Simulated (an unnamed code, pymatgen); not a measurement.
**Simulating diffraction from LaSc2Si2**

Aim: the powder lines of LaSc2Si2, from the structure by a short script. A made-up structure: cell and coordinates come from a r2SCAN relaxation of a made-up starting structure.

Library: pymatgen 2026.9.24; kinematic powder neutron diffraction, constant wavelength, bound coherent scattering lengths of natural elements, Lorentz factor 1/(sin² θ cos θ), nuclear scattering alone.

## Run 1: neutrons of λ = 1.622 Å

Contents of POSCAR:

```
sample
1.0
    4.3734406500     0.0000000000     0.0000000000
    0.0000000000     4.3734406500     0.0000000000
    0.0000000000     0.0000000000    11.9055863900
La Sc Si
2 4 4
Direct
0.00000000 0.00000000 0.00000000
0.50000000 0.50000000 0.50000000
0.00000000 0.50000000 0.25000000
0.50000000 0.00000000 0.25000000
0.50000000 0.00000000 0.75000000
0.00000000 0.50000000 0.75000000
0.00000000 0.00000000 0.39595000
0.50000000 0.50000000 0.10405000
0.50000000 0.50000000 0.89595000
0.00000000 0.00000000 0.60405000
```

Contents of run.py:

```python
from pymatgen.analysis.diffraction.neutron import NDCalculator
from pymatgen.core import Structure

s = Structure.from_file("POSCAR")
print(s.composition.formula, "|", len(s), "sites | density %.3f g/cm^3" % s.density)
calc = NDCalculator(wavelength=1.622, debye_waller_factors={"La": 1.04, "Sc": 1.68, "Si": 1.99})
pat = calc.get_pattern(s, two_theta_range=(5, 100))
print("two_theta,d_spacing,intensity,reflections")
for tt, d, i, hkls in zip(pat.x, pat.d_hkls, pat.y, pat.hkls):
    if i < 2:
        continue
    print(f"{tt:.3f},{d:.4f},{i:.2f}," + " ".join("(" + " ".join(map(str, h["hkl"])) + ")x%d" % h["multiplicity"] for h in hkls))
```

```console
$ python run.py
```

```text
La2 Sc4 Si4 | 10 sites | density 4.156 g/cm^3
two_theta,d_spacing,intensity,reflections
15.660,5.9528,20.08,(0 0 2)x2
30.407,3.0925,3.31,(1 1 0)x4
31.623,2.9764,16.08,(0 0 4)x2
32.037,2.9389,12.44,(1 0 3)x8
34.378,2.7443,100.00,(1 1 2)x8
43.539,2.1867,42.25,(2 0 0)x4
44.442,2.1445,25.38,(1 1 4)x8
45.636,2.0913,12.45,(1 0 5)x8
46.545,2.0526,8.34,(2 0 2)x8
48.248,1.9843,4.75,(0 0 6)x2
54.801,1.7622,21.14,(2 0 4)x8
55.068,1.7544,8.40,(2 1 3)x16
58.106,1.6700,20.62,(1 1 6)x8
61.544,1.5851,2.34,(1 0 7)x8
63.269,1.5462,19.48,(2 2 0)x4
64.905,1.5114,12.15,(2 1 5)x16
65.626,1.4966,3.92,(2 2 2)x8
66.043,1.4882,7.26,(0 0 8)x2
66.995,1.4695,9.23,(2 0 6)x8
72.463,1.3721,12.21,(2 2 4)x8
72.692,1.3684,2.46,(3 0 3)x8
74.030,1.3471,41.78,(3 1 2)x16
74.425,1.3410,2.20,(1 1 8)x8
78.382,1.2834,3.02,(2 1 7)x16
80.574,1.2542,13.80,(3 1 4)x16
81.430,1.2433,3.92,(3 0 5)x8
82.475,1.2303,18.81,(2 0 8)x8
83.355,1.2197,5.74,(2 2 6)x8
88.716,1.1600,3.48,(3 2 3)x16
91.251,1.1346,17.72,(3 1 6)x16
93.761,1.1111,18.10,(1 1 10)x8
95.761,1.0934,8.85,(4 0 0)x4
97.243,1.0808,5.82,(3 2 5)x16
98.288,1.0722,13.96,(2 2 8)x8
```

It took 1.6 s on 4 threads of Arm Neoverse V1, on a shared host, peak memory 0.17 GiB.

34 lines are printed; the strongest is 112 at 34.38° (d = 2.744 Å).

**Reading.** The cell of run 1 is tetragonal, I4/mmm. All indices obey h+k+l=2n, so the lattice is body-centred (I). The space group sets no further condition on zones or rows. Absences alone leave I4, I-4, I4/m, I422, I4mm, I-4m2, I-42m and I4/mmm; intensities must choose among them.

[Logs are printed without paths, hosts, clocks, repeated set-up lines and the standing remarks that a program may print on its own settings, such as how far it seeks lower states.]

[A formula made up here can match a known compound.]
